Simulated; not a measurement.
Entries from a set of simulations; values are calculated unless marked as measured.

Hf3Rh: relaxing a made-up structure. Symmetry: Pm-3m, No. 221, cubic system. The conventional cell has a = 4.295 Å, b = 4.295 Å, c = 4.295 Å, α = 90.00°, β = 90.00°, γ = 90.00°. Nearest to Hf lie 8 Hf at 3.04 Å and 4 Rh at 3.04 Å. Nearest to Rh lie 12 Hf at 3.04 Å. Farther neighbours are not listed. The calculation used DFT, PBE, plane-wave PAW, files of the set soft_1, scalar-relativistic, no spin, cell and ions relaxed at zero pressure; PAW set soft_1, with cutoff 420 eV, 6×6×6 k-mesh, Fermi-Dirac occupations, smearing width 0.05 eV, PAW set soft 1. The space group, relaxed is Pm-3m. The conventional cell is a = 4.295, b = 4.295, c = 4.295 Å; α = 90.0°, β = 90.0°, γ = 90.0°. The volume per atom is 19.80 Å³ (guess 20.52). It took 1 run, 7.4 s in all on 4 threads of Arm Neoverse V2, shared host (the runs of this entry). Hf3Rh relaxes to Pm-3m with a = 4.295, b = 4.295 and c = 4.295 Å. The guessed volume was 4 % too large. Spin-orbit coupling is left out, which can matter for elements this heavy. The runs have no spin, and magnetism wasn't tested.

```xyz
4
Lattice="4.2948 0.0000 0.0000 0.0000 4.2948 0.0000 0.0000 0.0000 4.2948" Properties=species:S:1:pos:R:3 pbc="T T T"
Hf    0.0000    0.0000    2.1474
Hf    0.0000    2.1474    0.0000
Hf    2.1474    0.0000    0.0000
Rh    2.1474    2.1474    2.1474
```

BaTi2Bi2, from a guessed structure to a relaxed one. The structure is tetragonal, space group I4/mmm (No. 139). Conventional cell: a = 4.406 Å, b = 4.406 Å, c = 14.999 Å, α = 90.00°, β = 90.00°, γ = 90.00°. Bi has 4 Ti at 2.87 Å and 4 Ba at 3.66 Å nearest. Ba has 8 Bi at 3.66 Å nearest. Nearest to Ti lie 4 Bi at 2.87 Å and 4 Ti at 3.12 Å. Farther neighbours are not listed. The calculation used DFT, PBE, plane-wave PAW, files of the set soft_1, scalar-relativistic, no spin, cell and ions relaxed at zero pressure; PAW set soft_1, with cutoff 420 eV, 8×8×8 k-mesh, Fermi-Dirac occupations, smearing width 0.05 eV, PAW set soft 1. The space group, relaxed is I4/mmm. The conventional cell is a = 4.406, b = 4.406, c = 14.999 Å; α = 90.0°, β = 90.0°, γ = 90.0°. The volume per atom is 29.12 Å³ (guess 27.80). It took 1 run, 38 s in all on 4 threads of Arm Neoverse V2, shared host (the runs of this entry). BaTi2Bi2 relaxes to I4/mmm with a = 4.406, b = 4.406 and c = 14.999 Å. The guessed volume was 5 % too small. Spin-orbit coupling is left out, which can matter for elements this heavy. The runs have no spin, and magnetism wasn't tested.

[Logs are printed without paths, hosts, clocks, repeated set-up lines and the standing remarks that a program may print on its own settings, such as how far it seeks lower states.]

[Hosts, paths, dates, database ids (printed as entryN), source tags and the programs' standing remarks are cut or masked in the printed files.]
